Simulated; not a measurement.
## Ag(111) with 4 thermally displaced layers, 2x2: scattering by thermal displacements

Aim: the resistivity of Ag at 300 K from frozen thermal displacements between perfect leads. The measured value for the pure metal at this temperature is 1.629 µΩ cm (CRC Handbook of Chemistry and Physics, 84th ed., 2003, Electrical Resistivity of Pure Metals).

Method: plane-wave DFT, PBE, PAW files; ballistic transport by layer matching (Landauer), zero bias; PAW set soft_1.

### 1. The structure

The cell holds 40 atoms: 40 Ag. Cell: a = 5.779 Å, b = 5.779 Å, c = 23.651 Å, α = 93.5°, β = 86.5°, γ = 120.0°. It derives from Ag. Regions: lead, 24 atoms (24 Ag); scattering region, 16 atoms (16 Ag). The structure is stacked along c, and the current runs across the ab planes.

### 2. With 4 displaced layers

Each atom of 4 layers is moved at random, by amounts drawn from a normal law 0.0901 Å wide in each direction from the Debye model (225 K) at 300 K. The layers about the cell's end stay perfect and serve as the lead. Disorder leaves little or no symmetry, which makes such runs dear. Energies from -0.05 to 0.05 eV in steps of 0.05 eV are too few for the program's thermal sum, so it prints no conductance; for a metal the transmission near the Fermi level serves, at a fraction of the cost.

The input, input.yaml:

```yaml
crystal:
  lattice:
    - [5.7787594586, 0.0, 0.0]
    - [-2.8893797293, 5.0045524935, 0.0]
    - [1.4446898646, -0.8340920822, 23.5916866996]
  atoms:
    - { symbol: Ag, position: [0.9916666667, 0.0083333333, 0.05] }
    - { symbol: Ag, position: [0.9916666667, 0.5083333333, 0.05] }
    - { symbol: Ag, position: [0.4916666667, 0.0083333333, 0.05] }
    - { symbol: Ag, position: [0.4916666667, 0.5083333333, 0.05] }
    - { symbol: Ag, position: [0.1416666667, 0.3583333333, 0.15] }
    - { symbol: Ag, position: [0.1416666667, 0.8583333333, 0.15] }
    - { symbol: Ag, position: [0.6416666667, 0.3583333333, 0.15] }
    - { symbol: Ag, position: [0.6416666667, 0.8583333333, 0.15] }
    - { symbol: Ag, position: [0.2916666667, 0.2083333333, 0.25] }
    - { symbol: Ag, position: [0.2916666667, 0.7083333333, 0.25] }
    - { symbol: Ag, position: [0.7916666667, 0.2083333333, 0.25] }
    - { symbol: Ag, position: [0.7916666667, 0.7083333333, 0.25] }
    - { symbol: Ag, position: [0.9505058703, 0.0776408301, 0.3528323935] }
    - { symbol: Ag, position: [0.9682950902, 0.5867114029, 0.3453955389] }
    - { symbol: Ag, position: [0.4200704394, 0.0344866795, 0.3495884543] }
    - { symbol: Ag, position: [0.4567266235, 0.558253827, 0.3518939447] }
    - { symbol: Ag, position: [0.0637742987, 0.4104038465, 0.4465360568] }
    - { symbol: Ag, position: [0.1267287595, 0.9249050478, 0.4536259079] }
    - { symbol: Ag, position: [0.5958629597, 0.4197864833, 0.4525127197] }
    - { symbol: Ag, position: [0.5818921352, 0.8993052702, 0.4495616414] }
    - { symbol: Ag, position: [0.2270561245, 0.2474520819, 0.5489176873] }
    - { symbol: Ag, position: [0.2382235643, 0.7711147828, 0.543903971] }
    - { symbol: Ag, position: [0.7492240123, 0.246722712, 0.5479148585] }
    - { symbol: Ag, position: [0.7194627558, 0.7555786548, 0.5490540914] }
    - { symbol: Ag, position: [0.8897870488, 0.0987826019, 0.6503580886] }
    - { symbol: Ag, position: [0.9240872979, 0.6153320366, 0.647808871] }
    - { symbol: Ag, position: [0.4049904574, 0.1063923523, 0.6522682207] }
    - { symbol: Ag, position: [0.3989291606, 0.6000635927, 0.6426275362] }
    - { symbol: Ag, position: [0.0416666667, 0.4583333333, 0.75] }
    - { symbol: Ag, position: [0.0416666667, 0.9583333333, 0.75] }
    - { symbol: Ag, position: [0.5416666667, 0.4583333333, 0.75] }
    - { symbol: Ag, position: [0.5416666667, 0.9583333333, 0.75] }
    - { symbol: Ag, position: [0.1916666667, 0.3083333333, 0.85] }
    - { symbol: Ag, position: [0.1916666667, 0.8083333333, 0.85] }
    - { symbol: Ag, position: [0.6916666667, 0.3083333333, 0.85] }
    - { symbol: Ag, position: [0.6916666667, 0.8083333333, 0.85] }
    - { symbol: Ag, position: [0.8416666667, 0.1583333333, 0.95] }
    - { symbol: Ag, position: [0.8416666667, 0.6583333333, 0.95] }
    - { symbol: Ag, position: [0.3416666667, 0.1583333333, 0.95] }
    - { symbol: Ag, position: [0.3416666667, 0.6583333333, 0.95] }
kpoints:
  mp_grid: { grid: [4, 4, 1] }
hamiltonian:
  xc: pbe
  pseudopotentials: { kind: paw, paw: { folder: soft_1 } }
scf:
  occupations: { method: fermi_dirac, width: 0.1 }
output:
  transmission: { leads: [[0, 4]], kmesh: [8, 8], e_range: [-0.05, 0.05], de: 0.05 }
  write_potential: true
  write_density: true
  volumetric_format: npy
  elf: true
```

Started as:

```bash
> dft run input.yaml --threads 4 --pin off --max-ram 15360MiB --backend cpu --events-out ev --progress --plain --runs-dir out
```

Numbers of over 12 decimals in the logs are rounded to 6 here.

The program printed:

```text
Engine: dft, aarch64-unknown-linux-gnu
Pseudopotentials: kind: paw
Pseudopotential: Ag, paw, valence charge 19, recommended cutoff 420 eV (normal), soft_1/Ag.paw
Functional definition: PBE
  parameter kappa = 0.804
  parameter beta = 0.066725
  exchange = pbe_x(kappa = kappa, mu = beta*pi^2/3)
  correlation = pbe_c(beta = beta)
Crystal: 40 atoms, lattice volume = 682.274 Å³
Basis set: ecut = 420 eV, 13363 PW (Γ)
Bands: 456, of which v1, the nominal top of the filled ones, is band 380 counted from 1 (379 counted from 0)
Symmetry: 1 space group operations
Space group: P1 (ITA 1), of the structure as read, at distance tolerance 8.8e-5 Å
k-points: 10 of 16 (time reversal used)
Non-local potential: Ag, projectors of the file, l = 0: 3, l = 1: 2, l = 2: 2, l = 3: 1
PAW form: soft (Blöchl's): semilocal exchange-correlation on the pseudo side does not see the compensation charge
PAW one-centre angular grid: Ag, 590 points (default); XC on 64 Gauss nodes
Initial density: superposition of atomic densities (chi_scale 0.1, normalization cell)
Initial wavefunctions: pseudopotential atomic-orbital guess
Functional: x = pbe(κ = 0.804, μ = 0.219515), c = pbe(β = 0.066725)
SCF iter   1: F=—  HF=-303632.586573 eV  |F-HF|=—  |Δ(HF+E_count)|=         —  Δρ=7.06e-2  dr2=3.64e1  ethr=3.10e-3  ⟨swp⟩=4.0  Hψ=13563  notcnv=0  defer=89
preconditioner: auto → Kerker (q_TF=auto, 2.778 Å⁻¹)  [metal: Δε(μ)=0.044 eV  Ē_g=10.259 eV  σ=0.100 eV  W_gap=0.11  n_scr=260 (ndim 8)  ℏωp=29.8 eV  f_vac=0.000  D(μ)=14.35/eV (n_scr^D=80)]
SCF iter   2: F=—  HF=-303624.021297 eV  |F-HF|=—  |Δ(HF+E_count)|=    8.57e0  Δρ=2.48e-2  dr2=4.50e0  ethr=3.10e-3  ⟨swp⟩=2.1  Hψ=7091  notcnv=0  defer=545
SCF iter   3: F=—  HF=-303622.893143 eV  |F-HF|=—  |Δ(HF+E_count)|=    1.13e0  Δρ=9.64e-3  dr2=5.11e-1  ethr=5.92e-4  ⟨swp⟩=2.1  Hψ=6361  notcnv=0  defer=545
SCF iter   4: F=—  HF=-303622.883350 eV  |F-HF|=—  |Δ(HF+E_count)|=   9.79e-3  Δρ=2.22e-3  dr2=1.79e-2  ethr=6.72e-5  ⟨swp⟩=2.4  Hψ=7441  notcnv=0  defer=540
SCF iter   5: F=—  HF=-303622.890668 eV  |F-HF|=—  |Δ(HF+E_count)|=   7.32e-3  Δρ=3.71e-4  dr2=9.13e-4  ethr=2.35e-6  ⟨swp⟩=2.0  Hψ=6224  notcnv=0  defer=540
SCF iter   6: F=—  HF=-303622.891053 eV  |F-HF|=—  |Δ(HF+E_count)|=   3.84e-4  Δρ=1.71e-4  dr2=2.88e-4  ethr=1.20e-7  ⟨swp⟩=2.0  Hψ=7826  notcnv=0  defer=540
SCF iter   7: F=—  HF=-303622.891055 eV  |F-HF|=—  |Δ(HF+E_count)|=   2.52e-6  Δρ=4.94e-5  dr2=1.47e-5  ethr=3.78e-8  ⟨swp⟩=2.2  Hψ=7741  notcnv=0  defer=540
SCF iter   8: F=—  HF=-303622.891218 eV  |F-HF|=—  |Δ(HF+E_count)|=   1.63e-4  Δρ=1.74e-5  dr2=2.56e-6  ethr=1.93e-9  ⟨swp⟩=2.0  Hψ=6223  notcnv=0  defer=540
SCF iter   9: F=—  HF=-303622.891218 eV  |F-HF|=—  |Δ(HF+E_count)|=   9.78e-8  Δρ=3.20e-6  dr2=2.58e-7  ethr=3.36e-10  ⟨swp⟩=3.0  Hψ=6067  notcnv=0  defer=540
SCF iter  10: F=-303622.891218 eV  HF=-303622.891218 eV  |F-HF|=5.06e-8  |Δ(HF+E_count)|=   2.56e-9  Δρ=1.63e-6  dr2=5.27e-8  ethr=1.32e-11  ⟨swp⟩=7.7  Hψ=16206  notcnv=0
SCF 1 converged in 10 iterations: F = -303622.891218 eV  dr2 = 5.27e-8
  greatest PAW one-centre occupation: 1.001 electrons in one spin orbital (limit 2), on the Ag atom at site 19 (counted from 0), in its partial waves of l = 0
transmission: 108 of 1020 steps passed
transmission: 207 of 1020 steps passed
[...]
transmission: 1020 of 1020 steps passed
SCF converged after 10 iterations
Free energy (F): -303622.891218 eV
Harris-Foulkes:  -303622.891218 eV  (|F-HF|=5.06e-8)
Internal energy: -303622.458941 eV  (E = F + TS)
E sigma→0 (E₀):  -303622.675080 eV
Entropy (-TS):   -0.432277 eV (-10.807 meV/atom)
Fermi energy:    17.230928 eV
--- Per-component energies (eV) ---
  E_band       = -9459.987751
  E_kinetic    = 18719.145009
  E_local      = -83658.107210  (includes V_loc(G=0)·N_el)
  E_nonlocal   = 1267.256597
  E_hartree    = 41137.859528
  E_xc         = -6370.309351
  E_vxc        = -8064.191636  (∫ρ·V_xc dr)
  E_paw        = -158213.006410  (= ΣΔE_a)
  E_vpaw       = -19999.831815  (= ΣTr[D̂ρ^β])
  E_aug_tail   = 0.014977  (compensation charges beyond the density's cutoff)
  E_ewald      = -116505.312081
  E_smearing   = -0.432277  (= −TS)
  E_closure    = 0.000000  (closes the sum)
  Σ components = -303622.891218   (vs F -303622.891218, Δ=0.00e0)
--- Band table (eV; the first three rows and the last of 10) ---
  k-point 0: bands = [... 376 lower, 17.3787, 17.6793, 17.7155, 17.7323, 17.7607, 17.9975, 18.0578, 18.2119, ... 72 higher]
  k-point 1: bands = [... 376 lower, 16.8268, 16.8424, 16.9607, 17.0898, 17.1454, 17.2875, 17.5424, 17.7141, ... 72 higher]
  k-point 2: bands = [... 376 lower, 16.7733, 16.8305, 16.9834, 16.9939, 17.3248, 17.3440, 17.5960, 17.6298, ... 72 higher]
  k-point 9: bands = [... 376 lower, 16.8140, 16.8570, 16.8904, 16.9163, 17.5613, 17.5834, 17.5903, 17.6169, ... 72 higher]
--- Transmission ---
  basis      : 253 plane waves across, 30 finite elements along
  points     : 34, standing for a mesh of 8 x 8
  energies   : 3 from -0.050000 to 0.050000 eV about the Fermi level, 0.050000 eV apart; the leads are filled to 0.000000 eV, and channels, transmission and decay are at 0.000000 eV
  crystal 0  : Ag4, at the sites [0, 4], period 2.3592 Å, over 14.16 Å; its Hamiltonian steps by up to 4.3 meV
    offset         : up to 0.0000 Å between an atom of the period and one for which it stands
    channels       : 3.234375e0 a spin
    conductance    : none, the energies end too early or step too widely for 300 K: set another output.transmission.e_range or a lower de, or, where they end at an eighth of basis.ecutwfc, a higher one
  junction   : crystal 0 to crystal 0, 0.70 to 21.93 Å
    transmission   : 3.183102e0 a spin
    conductance    : none, the energies end too early or step too widely for 300 K: set another output.transmission.e_range or a lower de, or, where they end at an eighth of basis.ecutwfc, a higher one
```

Wall time 6.5 min (4 threads of Arm Neoverse V2, shared host); peak memory 6 GiB; 22 min of CPU time.

Reading the cycles: dr2 is the Hartree energy of the density residual (eV), the measure of convergence; HF is the Harris–Foulkes estimate of the energy, which meets the free energy F at convergence.

This step gave:

| Item | Value |
| --- | --- |
| free energy | -303622.8912 eV |
| energy at zero smearing | -303622.6751 eV |
| Fermi energy | 17.23 eV |
| cell area | 28.92 Å² |
| transmission per spin nearest the Fermi level | 3.183 |
| open channels per spin nearest the Fermi level | 3.234 |
| step of the lead's potential | 4.3 meV |

Per spin. The transmission, zone mean stays at 3.18 for energy from -0.05 to 0.05 eV.

Per spin. The open channels, zone mean, lead stays at 3.23 for energy from -0.05 to 0.05 eV.

Transmission over k1 and k2. At 0.0000 eV from the Fermi level.

Ten even steps from '_' (2.84) to '@' (3.93):
```
..@@....@@......
....@@..@@......
......____......
@@@@%%__..__%%@@
........____....
........@@..@@..
........@@....@@
@@......@@......
```
Columns: k1 (b1) from -0.5 to 0.375; rows upwards: k2 (b2) from -0.5 to 0.375.

Open channels over k1 and k2. At 0.0000 eV from the Fermi level.

Values, 8 rows by 8 columns:
```
3.00 4.00 3.00 3.00 4.00 3.00 3.00 3.00
3.00 3.00 4.00 3.00 4.00 3.00 3.00 3.00
3.00 3.00 3.00 3.00 3.00 3.00 3.00 3.00
4.00 4.00 4.00 3.00 3.00 3.00 4.00 4.00
3.00 3.00 3.00 3.00 3.00 3.00 3.00 3.00
3.00 3.00 3.00 3.00 4.00 3.00 4.00 3.00
3.00 3.00 3.00 3.00 4.00 3.00 3.00 4.00
4.00 3.00 3.00 3.00 4.00 3.00 3.00 3.00
```
Columns: k1 (b1) from -0.5 to 0.375; rows upwards: k2 (b2) from -0.5 to 0.375.

ELF in the ca plane at fractional y = 0.208, with atoms of Ag within 0.2 Å of it. It is the smooth field of the valence electrons, not physical close to the nuclei.

Ten even steps from '0' (0.15) to '9' (0.78), each cell a mean:
```
10001221000233200011000000000024542000000000
00013554100011000000000022200024441000000000
00015896300000000000000245520001210000000000
00014785300000000000000368741000000000000001
10002453100000000000000357641000000000000002
21000111000010000000000134420001100000000002
31000000000122000000000001100013431000000001
20000110000122100001000000000024542000000000
00002442000011000000000000000024542000000000
00014775200000000000000023210002331000000000
00015896300000000000000246530000100000000000
00013665200000000000000368741000000000000002
20001332000011000000000257641000000000000003
31000000000233200000000123320001210000000002
31000000000344300011000000000024431000000000
```
Columns run along c (16.0 Å, from fractional 0.16 to 0.84 of the cell), rows up along a (5.8 Å). Atoms in or near the plane, at fractional coordinates: Ag at (0.25, 0.29), Ag at (0.25, 0.79), Ag at (0.55, 0.23), Ag at (0.55, 0.75).

Valence density in the ca plane at fractional y = 0.208, with atoms of Ag within 0.2 Å of it. It is the smooth field of the valence electrons, not physical close to the nuclei.

Ten steps, logarithmic in the rise over the least value, from '0' (0 e/Å³) to '9' (19 e/Å³), each cell a mean:
```
21012332101355311122100011100146763100110000
10025776310122210111100134311135653100110000
00137998410000000011001467741113331000100001
10136998410000000000001589962001110000110012
21014675310000000000001479862000100000110014
42101232100121100011000256631012221000110014
42100110001233200111100012210124542100100012
32001221001233210122100000000146764100110001
11014664201122100011100011100136764100110000
00136897410011000011100244421024542100110000
00137998510000000000001478752001211000100001
10025887410010000000001589962000000000110013
31012454201222100000001478862001100000110014
42100111001355310111000245531112321000110013
42100110002466421122100012210135652100100001
```
Columns run along c (16.0 Å, from fractional 0.16 to 0.84 of the cell), rows up along a (5.8 Å). Atoms in or near the plane, at fractional coordinates: Ag at (0.25, 0.29), Ag at (0.25, 0.79), Ag at (0.55, 0.23), Ag at (0.55, 0.75).

Electrostatic potential energy in the ca plane at fractional y = 0.208, with atoms of Ag within 0.2 Å of it. With pseudopotentials it is smooth inside the atoms' cores, unlike the true potential.

Values in eV, 8 rows by 16 columns, each cell a mean:
```
16  7 -1 16  2 11 14 15 16 11 16 -8  2 18 18 20
19 -1 -1 13 18 19 18 18  3 -6 13 10 14 19 18 17
13  8 -3 16 17 19 19 19  3 -6 12 17 19 19 17 10
 7 18 17 18  4 15 16 16 17 10 17 -2  6 18 18 15
16  7 -1 17  9 16 16 16 18 15 17 -7  0 18 18 20
19 -1 -1 13 18 20 19 18  5 -7 14 12 14 19 18 17
13  8 -3 16 12 17 19 19  3 -5 10 18 19 19 17 10
 7 18 17 17 -7  7 15 17 15  5 16  0 10 19 18 15
```
Columns run along c (16.0 Å, from fractional 0.16 to 0.84 of the cell; values clipped at the 3rd and 97th percentile), rows up along a (5.8 Å). Atoms in or near the plane, at fractional coordinates: Ag at (0.25, 0.29), Ag at (0.25, 0.79), Ag at (0.55, 0.23), Ag at (0.55, 0.75).

Over the solved energies the transmission per spin lies between 3.18 and 3.19, out of 3.23 channels of the lead on average (up to 3.23).

(Continued in part 2 of 2.)

[Logs are printed without paths, hosts, clocks, repeated set-up lines and the standing remarks that a program may print on its own settings, such as how far it seeks lower states.]

[Hosts, paths, dates, database ids (printed as entryN), source tags and the programs' standing remarks are cut or masked in the printed files.]
